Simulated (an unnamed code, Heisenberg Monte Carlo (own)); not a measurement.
## 1 ML Cr on Nb(001), 1 substrate layers: a mean-field model with two kinds of site, by hand

1 ML Cr on Nb(001), 1 substrate layers holds two kinds of magnetic site. Work out the mean-field ordering temperature by hand from the computed couplings, and check the program's value.

Calculated with the unnamed code; PBE; plane-wave spin-polarised DFT, collinear, PAW, exchange couplings from one run's states; PAW set soft_1.

In doubt: couplings from runs with rigid moments are approximate, which bears on exchange couplings and what follows from them.

**1. Set-up**

The cell holds 2 atoms: 1 Nb and 1 Cr. Cell: a = 3.328 Å, b = 3.328 Å, c = 15.366 Å, α = 90.0°, β = 90.0°, γ = 90.0°. pseudomorphic film on a typed substrate lattice, hard-sphere layer spacings, unrelaxed, 14 A of vacuum. Vacuum lies along c.

**2. Given**

File input.yaml:

```yaml
crystal:
  lattice:
    - [3.3279, 0.0, 0.0]
    - [0.0, 3.3279, 0.0]
    - [0.0, 0.0, 15.366202]
  atoms:
    - { symbol: Nb, position: [0.0, 0.0, 0.455545], spin: -1.2 }
    - { symbol: Cr, position: [0.5, 0.5, 0.544455], spin: 2.8 }
magnetization:
  spin_polarized: true
kpoints:
  mp_grid: { grid: [12, 12, 1] }
  band_path:
    path: [[0.0, 0.0, 0.0], [0.0, 0.5, 0.0], [0.5, 0.5, 0.0], [0.0, 0.0, 0.0]]
    npoints: 11
hamiltonian:
  xc: pbe
  pseudopotentials: { kind: paw, paw: { folder: soft_1 } }
scf:
  occupations: { method: fermi_dirac, width: 0.1 }
  lower_state_search: "off"
output:
  write_bands: true
  eigenstates:
    nscf_kmesh: { grid: [20, 20, 1] }
    top_band: c28
    exchange_couplings:
      magnetic: [{ species: Nb }, { species: Cr }]
      moments: constrained
checkpoint:
  read: ground.run
```

On the command line:

```sh
$ dft run input.yaml --threads 4 --pin off --max-ram 8192MiB --backend cpu --events-out ev --progress --plain --runs-dir out
```

Numbers of over 12 decimals in the logs are rounded to 6 here.

The log of the run:

```text
[...]
k-point 0 ↑: bands = [... 10 lower, -1.8666, -0.5388, -0.5388, -0.5310, -0.1608, 1.0465, 1.1168, 2.4222, ... 2 higher]
  k-point 1 ↑: bands = [... 10 lower, -1.8357, -0.6274, -0.6234, -0.5152, 0.0045, 1.0136, 1.1413, 2.4376, ... 2 higher]
  k-point 2 ↑: bands = [... 10 lower, -1.6703, -0.7676, -0.7473, -0.5676, 0.3436, 0.8895, 1.3042, 2.4726, ... 2 higher]
  k-point 27 ↓: bands = [... 10 lower, -0.8197, -0.5076, 1.4627, 1.4627, 2.0056, 2.5106, 2.8319, 3.2257, ... 2 higher]
[key lines of the parts left out:]
SCF converged after 3 iterations
Magnetization: 1.1479 μB (14.0739 up, 12.9261 down)
Free energy (F): -7926.269028 eV
Fermi energy:    0.324443 eV
```

Wall time 3.5 min (4 threads of Arm Neoverse V1, shared host); peak memory 1.5 GiB; 14 min of CPU time.

This run about the ferrimagnetic state, at constrained moments, gave the couplings below, with E = −Σ J_ij e_i·e_j over ordered pairs of unit vectors. The magnetic atoms fall into two kinds: Nb(A) (Nb1) and Cr(B) (Cr2). For one atom of each kind the table lists the shells whose term z × |J| reaches 10 % of the larger total from either end (a cut chosen so that the result stays within 4 % of the full sum); s is +1 for parallel and −1 for opposed moments in this state.

| from | to | distance (Å) | z | s | J (meV) | z s J (meV) |
| --- | --- | --- | --- | --- | --- | --- |
| Nb(A) | Nb(A) | 3.33 | 4 | +1 | -10.7 | -42.8 |
| Nb(A) | Cr(B) | 2.72 | 4 | -1 | -62.5 | 250 |
| Cr(B) | Nb(A) | 2.72 | 4 | -1 | -62.5 | 250 |
| Cr(B) | Cr(B) | 3.33 | 4 | +1 | -7.68 | -30.7 |
| Cr(B) | Cr(B) | 4.71 | 4 | +1 | 7.69 | 30.8 |

**3. The molecular fields**

Let m_A and m_B be the thermal means along each atom's own direction. Each pair counts twice, so an atom of kind a feels h_a = 2 Σ_b M_ab m_b, with M_ab the sum of z s J from a to the atoms of kind b. For classical unit spins m_a ≈ h_a/(3 k_BT) near the transition, so order sets in where k_BT = (2/3) λ, with λ the largest eigenvalue of M.

| M (meV) | to Nb(A) | to Cr(B) |
| --- | --- | --- |
| from Nb(A) | -42.8 | 250 |
| from Cr(B) | 250 | 0.04000 |

λ = (M_AA + M_BB)/2 + √[((M_AA − M_BB)/2)² + M_AB M_BA] = -21.38 + √[(-21.42)² + 62500] = 230 meV, so T = 2 × 229.5 / (3 × 0.08617) = 1776 K. The program, with all shells, gives 1797 K.

**4. Results**

```yaml
largest_eigenvalue_of_m: 230 meV
mean_field_temperature_by_hand: 1776 K
mean_field_temperature_of_the_program: 1797 K
```

What this shows: The 2 × 2 matrix gives a mean-field temperature of 1776 K, 1.2 % from the program's value. The eigenvector has m_B/m_A = 1.1: just below the transition both kinds order alike.

What this leaves open: On simple test lattices, Monte Carlo cells of this size put the heat-capacity peak about 5 % under the transition. Isotropic couplings in fewer than three dimensions give no order above 0 K, so the mean-field number is a scale of the couplings and no transition. Couplings at another state differ pair by pair by 42 % of their summed size (both at rigid moments); this tests the other formula, not the couplings tabled. In sibling runs with other settings (the kind of rotation; 1 of 1 at rigid moments) this order has 1726 K in mean field. This exercise is set only for crystals whose listed pairs give the program's mean-field value within 4 %, so that agreement is no test of the method. Temperatures are for classical spins of fixed length. The self-consistent state leaves out spin–orbit coupling, though moments sit on 4d or 5d atoms. The program's own search for lower states was off in the run that this rests on.

[Logs and program files are shortened in this print: banners, set-up blocks, solver, clock and traceback lines can be left out without a mark of their own.]

[Logs are printed without paths, hosts, clocks, repeated set-up lines and the standing remarks that a program may print on its own settings, such as how far it seeks lower states.]

[Hosts, paths, dates, database ids (printed as entryN), source tags and the programs' standing remarks are cut or masked in the printed files.]

[Where a cell is said to come from a database of computed structures, the database is the Materials Project.]
